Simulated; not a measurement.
# Random alloy of the zinc-blende GaP-GaAs line, x = 0.5 (64 atoms): from LDA to hybrid functionals, part 2 of 3

Aim: see how levels and forces of random alloy of the zinc-blende GaP-GaAs line, x = 0.5 (64 atoms) change from semilocal to hybrid functionals, and at what cost.

Kohn-Sham DFT, PBE, PAW (set soft_2), plane waves.

The cell: 32 Ga, 16 As and 16 P. The host structure and its lattice constant were typed by rule, without a check against the phase diagram. Sampling is at Γ alone, for a cell whose shortest periodic width is 11 Å.

So far. Step 3 (Functional HSE06): Forces differ from the reference by 13 meV/Å r.m.s., 3.7 % of their size; the pressure by -2.0 GPa and the gap by +0.96 eV. It took 7.6 min and 24 cycles; the reference's time can't be set against it, since the two runs asked for unlike analyses.

### 4. Functional r2SCAN (500 eV)

The meta-GGA r2SCAN uses the kinetic energy density as well as the density and its gradient. Besides, the cutoff goes from 420 to 500 eV.

This step: Kohn-Sham DFT, r2SCAN, PAW (set soft_2), plane waves.

Input file input.yaml:

```yaml
crystal:
  lattice:
    - [11.26, 0.0, 0.0]
    - [0.0, 11.26, 0.0]
    - [0.0, 0.0, 11.26]
  atoms:
    [... the 64 atom lines of step 2 ...]
kpoints:
  mp_grid: { grid: [1, 1, 1] }
hamiltonian:
  xc: r2scan
scf:
  occupations: { method: fixed }
output:
  forces: true
  stress: true
  populations: true
  dos:
    method: { smearing: { sigma: 0.08 } }
    de: 0.1
    projected: { site_lists: { As: [As], Ga: [Ga], P: [P] } }
  eigenvalues: true
```

Command:

```console
dft run input.yaml --threads 4 --pin off --max-ram 8192MiB --backend cpu --events-out ev --progress --plain --runs-dir out
```

Numbers of over 12 decimals in the logs are rounded to 6 here.

Output:

```text
[...]
Crystal: 64 atoms, lattice volume = 1427.628 Å³
Basis set: ecut = 500 eV, 36257 PW (Γ), exchange–correlation on 360×360×360 points (64 copies of the dense FFT grid, shifted against one another)
Bands: 442, of which v1, the nominal top of the filled ones, is band 368 counted from 1 (367 counted from 0)
Symmetry: 1 space group operations
[...]
k-points: 1
[...]
SCF iter   1: F=—  HF=-211292.582092 eV  |F-HF|=—  |Δ(HF+E_count)|=         —  Δρ=9.32e-3  dr2=5.35e-1  dr2_τ=1.80e-1  ethr=1.77e-3  ⟨swp⟩=5.0  Hψ=1374  notcnv=0  defer=69
[...]
SCF iter   8: F=—  HF=-211292.921613 eV  |F-HF|=—  |Δ(HF+E_count)|=   7.08e-7  Δρ=4.18e-6  dr2=4.24e-7  dr2_τ=5.05e-9  ethr=4.05e-10  ⟨swp⟩=2.0  Hψ=721  notcnv=0  defer=72
SCF iter   9: F=-211292.921613 eV  HF=-211292.921613 eV  |F-HF|=3.69e-8  |Δ(HF+E_count)|=   9.71e-8  Δρ=1.69e-6  dr2=4.14e-8  dr2_τ=8.86e-10  ethr=1.36e-11  ⟨swp⟩=16.0  Hψ=3032  notcnv=0
SCF 1 converged in 9 iterations: F = -211292.921613 eV  dr2 = 4.14e-8
[...]
SCF converged after 9 iterations
Free energy (F): -211292.921613 eV
[...]
Internal energy: -211292.921613 eV  (E = F + TS)
E sigma→0 (E₀):  -211292.921613 eV
Fermi energy:    6.996977 eV
[...]
Σ components = -211292.921613   (vs F -211292.921613, Δ=0.00e0)
--- Forces (eV/Å), atoms counted from 1 ---
  atom   1  Ga    -0.55116967     0.19261126    -0.07088665
  atom   2  As     0.49759698    -0.17896539     0.44347230
  atom   3  Ga    -0.07467211     0.65789176     0.03979527
  atom   4  P      0.07638055    -0.10765614     0.45337709
[...]
atom  64  As     0.01519759    -0.15090805    -0.02896086
  max |Σ_I F_I| component: 8.37e-6 eV/Å
--- Stress (GPa, compression-positive) ---
       -2.390690       0.112514      -0.164099
        0.112514      -2.376795       0.136429
       -0.164099       0.136429      -2.365436
  P = ⅓ Tr σ = -2.3776 GPa (-23.776 kbar)
--- Band table (eV) ---
[...]
--- Löwdin populations: 64 sites ---
  site symbol       q [e]
     0     Ga     12.8837
     1     As     15.0683
     2     Ga     12.8836
[...]
63     As     15.0731
  spilling = 0.001998 (of n_electrons = 736.000000)
```

Elapsed: 58 s, on 4 threads of Arm Neoverse V2, shared host; peak memory 4.4 GiB; 3.8 min of CPU time.

Forces differ from the reference by 13 meV/Å r.m.s., 3.9 % of their size; the pressure by -2.6 GPa and the gap by +0.50 eV. It took 58 s and 9 cycles; the reference's time can't be set against it, since the two runs asked for unlike analyses.

### 5. Functional LDA

LDA has no gradient correction and tends to overbind.

This step: Kohn-Sham DFT, LDA, PAW (set soft_2), plane waves.

input.yaml, as its differences from that of step 4:

```diff
@@ -10,3 +10,3 @@
 hamiltonian:
-  xc: r2scan
+  xc: lda
 scf:
```

Output:

```text
[...]
Crystal: 64 atoms, lattice volume = 1427.628 Å³
Basis set: ecut = 420 eV, 28017 PW (Γ)
Bands: 442, of which v1, the nominal top of the filled ones, is band 368 counted from 1 (367 counted from 0)
Symmetry: 1 space group operations
[...]
k-points: 1
[...]
SCF iter   1: F=—  HF=-206632.185475 eV  |F-HF|=—  |Δ(HF+E_count)|=         —  Δρ=3.83e-3  dr2=1.72e-1  ethr=1.77e-3  ⟨swp⟩=5.0  Hψ=1374  notcnv=0  defer=69
[...]
SCF iter   7: F=—  HF=-206632.072466 eV  |F-HF|=—  |Δ(HF+E_count)|=   5.97e-7  Δρ=5.83e-6  dr2=7.41e-7  ethr=6.47e-10  ⟨swp⟩=2.0  Hψ=741  notcnv=0  defer=72
SCF iter   8: F=-206632.072466 eV  HF=-206632.072466 eV  |F-HF|=2.15e-9  |Δ(HF+E_count)|=   3.23e-8  Δρ=1.57e-6  dr2=5.53e-8  ethr=1.36e-11  ⟨swp⟩=17.0  Hψ=3864  notcnv=0
SCF 1 converged in 8 iterations: F = -206632.072466 eV  dr2 = 5.53e-8
[...]
SCF converged after 8 iterations
Free energy (F): -206632.072466 eV
[...]
Internal energy: -206632.072466 eV  (E = F + TS)
E sigma→0 (E₀):  -206632.072466 eV
Fermi energy:    6.946233 eV
[...]
Σ components = -206632.072466   (vs F -206632.072466, Δ=0.00e0)
--- Forces (eV/Å), atoms counted from 1 ---
  atom   1  Ga    -0.51571256     0.18170894    -0.06635912
  atom   2  As     0.46006770    -0.16999870     0.40864945
  atom   3  Ga    -0.07442871     0.61504587     0.03494405
  atom   4  P      0.07500320    -0.09677566     0.41502586
[...]
atom  64  As     0.00773392    -0.13712427    -0.02421937
  max |Σ_I F_I| component: 1.51e-5 eV/Å
--- Stress (GPa, compression-positive) ---
       -4.690226       0.102311      -0.150320
        0.102311      -4.677463       0.122498
       -0.150320       0.122498      -4.667928
  P = ⅓ Tr σ = -4.6785 GPa (-46.785 kbar)
--- Band table (eV) ---
[...]
--- Löwdin populations: 64 sites ---
  site symbol       q [e]
     0     Ga     12.9425
     1     As     15.0126
     2     Ga     12.9450
[...]
63     As     15.0178
  spilling = 0.001793 (of n_electrons = 736.000000)
```

It took 24 s on 4 threads; peak memory 1.9 GiB; 93 s of CPU time.

Forces differ from the reference by 33 meV/Å r.m.s., 9.6 % of their size; the pressure by -4.9 GPa and the gap by -0.23 eV.

### 6. Functional PBE0

PBE0 mixes in a quarter of exact exchange at all ranges.

This step: Kohn-Sham DFT, PBE0, PAW (set soft_2), plane waves.

input.yaml, as its differences from that of step 5:

```diff
@@ -10,3 +10,3 @@
 hamiltonian:
-  xc: lda
+  xc: pbe0
 scf:
```

Output:

```text
[...]
Crystal: 64 atoms, lattice volume = 1427.628 Å³
Basis set: ecut = 420 eV, 28017 PW (Γ), exchange–correlation on 160×160×160 points (8 copies of the dense FFT grid, shifted against one another)
Bands: 442, of which v1, the nominal top of the filled ones, is band 368 counted from 1 (367 counted from 0)
Symmetry: 1 space group operations
[...]
k-points: 1
[...]
SCF iter   1: F=—  HF=-210863.672468 eV  |F-HF|=—  |Δ(HF+E_count)|=         —  Δρ=1.67e-3  dr2=2.46e-2  ethr=1.77e-3  ⟨swp⟩=11.0  Hψ=1870  notcnv=0
[...]
SCF iter   5: F=—  HF=-210863.684821 eV  |F-HF|=—  |Δ(HF+E_count)|=   5.72e-5  Δρ=7.95e-5  dr2=1.43e-4  ethr=1.87e-8  ⟨swp⟩=5.0  Hψ=2114  notcnv=0  defer=38
SCF iter   6: F=-210863.684835 eV  HF=-210863.684832 eV  |F-HF|=3.15e-6  |Δ(HF+E_count)|=   1.09e-5  Δρ=2.51e-5  dr2=7.05e-6  ethr=1.87e-8  ⟨swp⟩=3.0  Hψ=1075  notcnv=0
SCF 1 stopped early in 6 iterations: F = -210863.684835 eV  dr2 = 7.05e-6
[...]
Frozen-core exchange: fock
SCF iter   1: F=—  HF=-210912.571817 eV  |F-HF|=—  |Δ(HF+E_count)|=         —  Δρ=1.19e-2  dr2=7.88e-1  ethr=9.57e-9  ⟨swp⟩=10.0  Hψ=3428  notcnv=0
[...]
SCF iter   7: F=—  HF=-210912.495881 eV  |F-HF|=—  |Δ(HF+E_count)|=   1.15e-2  Δρ=2.79e-4  dr2=6.26e-4  ethr=9.57e-9  ⟨swp⟩=6.0  Hψ=1902  notcnv=0
SCF iter   8: F=-210912.495556 eV  HF=-210912.495567 eV  |F-HF|=1.15e-5  |Δ(HF+E_count)|=   3.14e-4  Δρ=3.03e-5  dr2=3.64e-5  ethr=9.57e-9  ⟨swp⟩=4.0  Hψ=1639  notcnv=0
SCF 2 stopped early in 8 iterations: F = -210912.495556 eV  dr2 = 3.64e-5
[...]
hybrid outer 1: dexx = +4.238e-1 eV, tail = 1.29e-3 eV
Frozen-core exchange: fock
SCF iter   1: F=—  HF=-210912.492838 eV  |F-HF|=—  |Δ(HF+E_count)|=         —  Δρ=6.31e-5  dr2=9.38e-5  ethr=8.74e-7  ⟨swp⟩=6.0  Hψ=1090  notcnv=0
[...]
SCF iter   8: F=—  HF=-210912.492889 eV  |F-HF|=—  |Δ(HF+E_count)|=   1.23e-7  Δρ=8.37e-7  dr2=2.88e-8  ethr=5.10e-12 (applied; sched 1.00e-12)  ⟨swp⟩=12.0  Hψ=1340  notcnv=0
SCF iter   9: F=-210912.492889 eV  HF=-210912.492889 eV  |F-HF|=4.07e-10  |Δ(HF+E_count)|=   7.13e-9  Δρ=1.80e-7  dr2=1.75e-9  ethr=4.11e-12 (applied; sched 1.00e-12)  ⟨swp⟩=3.0  Hψ=1019  notcnv=0
SCF 3 converged in 9 iterations: F = -210912.492889 eV  dr2 = 1.75e-9
[...]
Frozen-core exchange: fock
SCF iter   1: F=—  HF=-210912.492888 eV  |F-HF|=—  |Δ(HF+E_count)|=         —  Δρ=1.62e-6  dr2=4.11e-8  ethr=4.61e-10  ⟨swp⟩=10.0  Hψ=1197  notcnv=0
[...]
SCF iter   2: F=-210912.492888 eV  HF=-210912.492888 eV  |F-HF|=5.15e-9  |Δ(HF+E_count)|=   3.26e-8  Δρ=8.31e-7  dr2=8.67e-9  ethr=4.50e-12  ⟨swp⟩=5.0  Hψ=1476  notcnv=0  defer=16
SCF 4 converged in 2 iterations: F = -210912.492888 eV  dr2 = 8.67e-9
[...]
Free energy (F): -210912.492888 eV
Frozen-core exchange: fock
[...]
Internal energy: -210912.492888 eV  (E = F + TS)
E sigma→0 (E₀):  -210912.492888 eV
Fermi energy:    6.427725 eV
[...]
Σ components = -210912.492888   (vs F -210912.492888, Δ=-5.82e-11)
--- Forces (eV/Å), atoms counted from 1 ---
  atom   1  Ga    -0.57523268     0.20000708    -0.07558172
  atom   2  As     0.51800254    -0.18730675     0.46013381
  atom   3  Ga    -0.07508881     0.68614532     0.04152270
  atom   4  P      0.07441374    -0.11247784     0.47205234
[...]
atom  64  As     0.01371764    -0.15307167    -0.02908449
  max |Σ_I F_I| component: 6.33e-5 eV/Å
--- Stress (GPa, compression-positive) ---
       -2.061191       0.120183      -0.175182
        0.120183      -2.046011       0.147234
       -0.175182       0.147234      -2.033862
  P = ⅓ Tr σ = -2.0470 GPa (-20.470 kbar)
--- Band table (eV) ---
[...]
--- Löwdin populations: 64 sites ---
  site symbol       q [e]
     0     Ga     12.8830
     1     As     15.0718
     2     Ga     12.8771
[...]
63     As     15.0764
  spilling = 0.001920 (of n_electrons = 736.000000)
```

Wall time 7.8 min (4 threads); peak memory 4.8 GiB.

Forces differ from the reference by 14 meV/Å r.m.s., 4.0 % of their size; the pressure by -2.2 GPa and the gap by +1.6 eV. It took 7.8 min and 25 cycles; the reference's time can't be set against it, since the two runs asked for unlike analyses.

### 7. Functional PBEsol

PBEsol restores the gradient expansion of exchange for slowly varying densities and usually gives shorter bonds in solids than PBE.

This step: Kohn-Sham DFT, PBEsol, PAW (set soft_2), plane waves.

input.yaml, as its differences from that of step 6:

```diff
@@ -10,3 +10,3 @@
 hamiltonian:
-  xc: pbe0
+  xc: pbesol
 scf:
```

Output:

```text
[...]
Crystal: 64 atoms, lattice volume = 1427.628 Å³
Basis set: ecut = 420 eV, 28017 PW (Γ), exchange–correlation on 160×160×160 points (8 copies of the dense FFT grid, shifted against one another)
Bands: 442, of which v1, the nominal top of the filled ones, is band 368 counted from 1 (367 counted from 0)
Symmetry: 1 space group operations
[...]
k-points: 1
[...]
SCF iter   1: F=—  HF=-208646.941022 eV  |F-HF|=—  |Δ(HF+E_count)|=         —  Δρ=1.69e-3  dr2=7.59e-2  ethr=1.77e-3  ⟨swp⟩=5.0  Hψ=1374  notcnv=0  defer=69
[...]
SCF iter   7: F=—  HF=-208646.860681 eV  |F-HF|=—  |Δ(HF+E_count)|=   5.71e-6  Δρ=5.22e-6  dr2=3.86e-7  ethr=3.73e-10  ⟨swp⟩=2.0  Hψ=741  notcnv=0  defer=72
SCF iter   8: F=-208646.860681 eV  HF=-208646.860681 eV  |F-HF|=5.46e-8  |Δ(HF+E_count)|=   3.24e-7  Δρ=1.54e-6  dr2=2.51e-8  ethr=1.36e-11  ⟨swp⟩=17.0  Hψ=3383  notcnv=0
SCF 1 converged in 8 iterations: F = -208646.860681 eV  dr2 = 2.51e-8
[...]
SCF converged after 8 iterations
Free energy (F): -208646.860681 eV
[...]
Internal energy: -208646.860681 eV  (E = F + TS)
E sigma→0 (E₀):  -208646.860681 eV
Fermi energy:    7.111955 eV
[...]
Σ components = -208646.860681   (vs F -208646.860681, Δ=0.00e0)
--- Forces (eV/Å), atoms counted from 1 ---
  atom   1  Ga    -0.53463691     0.18454799    -0.07056044
  atom   2  As     0.47634078    -0.17407558     0.41656746
  atom   3  Ga    -0.06328964     0.64129481     0.04476328
  atom   4  P      0.07038058    -0.09755965     0.42394275
[...]
atom  64  As     0.00420620    -0.13348535    -0.02160263
  max |Σ_I F_I| component: 3.92e-6 eV/Å
--- Stress (GPa, compression-positive) ---
       -2.681516       0.112742      -0.164421
        0.112742      -2.667907       0.136866
       -0.164421       0.136866      -2.657524
  P = ⅓ Tr σ = -2.6690 GPa (-26.690 kbar)
--- Band table (eV) ---
[...]
--- Löwdin populations: 64 sites ---
  site symbol       q [e]
     0     Ga     12.9355
     1     As     15.0205
     2     Ga     12.9346
[...]
63     As     15.0255
  spilling = 0.001790 (of n_electrons = 736.000000)
```

Run time: 23 s. Hardware: 4 threads; peak memory 2 GiB; 88 s of CPU time.

Forces differ from the reference by 18 meV/Å r.m.s., 5.2 % of their size; the pressure by -2.9 GPa and the gap by -0.078 eV.

### 8. All settings compared

Differences are against the plane-wave reference (Kohn-Sham DFT, PBE, PAW (set soft_2), plane waves), whose r.m.s. force component is 0.344 eV/Å. Times are for 4 threads of Arm Neoverse V2, shared host. The reference's time includes grids, which some other runs skip.

| run | Δ force, r.m.s. (meV/Å) | share of r.m.s. force (%) | Δ pressure (GPa) | Δ gap (eV) | cycles | time | host memory (GiB) |
| --- | --- | --- | --- | --- | --- | --- | --- |
| reference | - | - | - | - | 9 | 28 s | 2.0 |
| functional HSE06 | 12.8 | 3.72 | -2.01 | 0.960 | 24 | 7.6 min | 4.8 |
| functional r2SCAN (500 eV) | 13.4 | 3.89 | -2.58 | 0.498 | 9 | 58 s | 4.4 |
| functional LDA | 33.0 | 9.58 | -4.88 | -0.231 | 8 | 24 s | 1.9 |
| functional PBE0 | 13.8 | 4.01 | -2.25 | 1.63 | 25 | 7.8 min | 4.8 |
| functional PBEsol | 17.9 | 5.18 | -2.87 | -0.0779 | 8 | 23 s | 2.0 |

### 9. What the reference run shows

The comparisons rest on this run, so its electronic structure is set out here.

Length of the force by element:

| element | coordination | atoms | mean length of the force (eV/Å) | spread | least | most |
| --- | --- | --- | --- | --- | --- | --- |
| As | all | 16 | 0.456 | 0.203 | 0.138 | 1.02 |
| Ga | all | 32 | 0.677 | 0.223 | 0.288 | 1.42 |
| P | all | 16 | 0.366 | 0.158 | 0.156 | 0.736 |

Löwdin charges by element (they lack the spilled electrons, 0.021 e an atom on average):

| element | coordination | atoms | mean charge (e) | spread | least | most |
| --- | --- | --- | --- | --- | --- | --- |
| As | all | 16 | -0.0321 | 0.0043 | -0.0408 | -0.0241 |
| Ga | all | 32 | 0.0826 | 0.0035 | 0.076 | 0.0902 |
| P | all | 16 | -0.0472 | 0.0034 | -0.0529 | -0.041 |

States in the cell by windows of 1 eV, zero at the Fermi level; the larger projections on atomic orbitals stand beside the total:

| from (eV) | to (eV) | total | Ga p | P p | As p | Ga s | Ga d |
| --- | --- | --- | --- | --- | --- | --- | --- |
| -18 | -15 | 0.0 | 0.0 | 0.0 | 0.0 | 0.0 | 0.0 |
| -15 | -14 | 320.0 | 0.3 | 0.5 | 0.5 | 0.1 | 316.9 |
| -14 | -13 | 0.0 | 0.0 | 0.0 | 0.0 | 0.0 | 0.0 |
| -13 | -12 | 2.0 | 0.0 | 0.0 | 0.0 | 0.8 | 0.0 |
| -12 | -11 | 14.1 | 2.9 | 0.2 | 0.3 | 2.9 | 0.3 |
| -11 | -10 | 30.4 | 6.6 | 0.4 | 0.5 | 4.8 | 0.9 |
| -10 | -9 | 17.4 | 4.8 | 0.0 | 0.0 | 0.3 | 0.5 |
| -9 | -7 | 0.0 | 0.0 | 0.0 | 0.0 | 0.0 | 0.0 |
| -7 | -6 | 26.0 | 1.6 | 5.2 | 6.1 | 12.6 | 0.0 |
| -6 | -5 | 24.0 | 2.4 | 4.9 | 5.0 | 8.6 | 0.1 |
| -5 | -4 | 0.4 | 0.0 | 0.1 | 0.1 | 0.1 | 0.0 |
| -4 | -3 | 59.6 | 18.0 | 16.9 | 16.5 | 4.9 | 0.3 |
| -3 | -2 | 12.0 | 4.1 | 4.2 | 3.7 | 0.0 | 0.0 |
| -2 | -1 | 60.9 | 16.4 | 23.0 | 20.7 | 0.0 | 0.4 |
| -1 | 0 | 6.1 | 1.1 | 2.2 | 2.7 | 0.0 | 0.1 |
| 0 | 1 | 5.0 | 0.3 | 1.3 | 1.4 | 1.1 | 0.0 |
| 1 | 2 | 21.3 | 6.2 | 2.0 | 1.8 | 5.3 | 0.0 |
| 2 | 3 | 34.6 | 12.5 | 4.5 | 4.0 | 8.1 | 0.1 |
| 3 | 4 | 18.2 | 8.3 | 1.9 | 1.7 | 1.6 | 0.0 |
| 4 | 5 | 40.0 | 15.0 | 7.5 | 6.4 | 4.4 | 0.1 |

The curve was stored every 0.10 eV, coarse against its broadening of 0.08 eV, so these counts are rough.

With fixed occupations the program's Fermi level is the highest filled level.

The stored curve holds about 576 of the 736 electrons; the rest, give or take the few that broadening carries across the Fermi level, lie in deeper levels below its range.

The levels nearest the highest filled one (over half full), pooled over k-points and spins:

| level less the highest filled one (eV) | occupation |
| --- | --- |
| -1.07 | 2 |
| -1.06 | 2 |
| -1.04 | 2 |
| -0.049 | 2 |
| -0.0416 | 2 |
| 0 | 2 |
| 0.779 | 0 |
| 1.13 | 0 |
| 1.14 | 0 |
| 1.16 | 0 |
| 1.18 | 0 |
| 1.55 | 0 |

Valence density in the ac plane at fractional y = 0.122, with atoms of As and P within 0.2 Å of it. It is the smooth field of the valence electrons, not physical close to the nuclei.

Ten steps, logarithmic in the rise over the least value, from '_' (0 e/Å³) to '@' (24 e/Å³), each cell a mean:
```
__________________..............__________________....::::......
__________________..::::::::::..________________....--++++==::..
________________..::::....::::..________________..::++@@@@##--..
________________..::::::..::::..________________..::==%%@@**--..
________________....::::::::....________________....::--==--::..
__________________............____________________............__
__....::::......__________________......::......________________
..::--++**==::..__________________..::::::::::..________________
..::++@@@@##--..________________..::::..__::::..________________
..::++%%%%**--..________________....::::::::::..________________
....::----::....__________________..::::::::....________________
__............______________________..........__________________
__________________..............__________________......::......
________________....::::::::::..________________....--++**==::..
________________..::::....::::..________________..::++%%@@##--..
________________..::::::..::::..________________..::==%%@@##--..
________________....::::::::....________________....::------::..
__________________............____________________............__
__..............__________________......::......________________
....--++++==::..________________....::::::::::..________________
..::++%%@@##--..________________..::::....::::..________________
..::++%%@@**--..________________..::::::::::::..________________
....::====--::..__________________..::::::::....________________
__............______________________..........__________________
```
Columns run along a (11.3 Å), rows up along c (11.3 Å). Atoms in or near the plane, at fractional coordinates: As at (0.12, 0.12), P at (0.37, 0.37), As at (0.12, 0.63), P at (0.38, 0.87), P at (0.63, 0.13), As at (0.88, 0.37), P at (0.63, 0.63), As at (0.87, 0.87).

[end of part 2 of 3]

[Logs are printed without paths, hosts, clocks, repeated set-up lines and the standing remarks that a program may print on its own settings, such as how far it seeks lower states.]

[Hosts, paths, dates, database ids (printed as entryN), source tags and the programs' standing remarks are cut or masked in the printed files.]
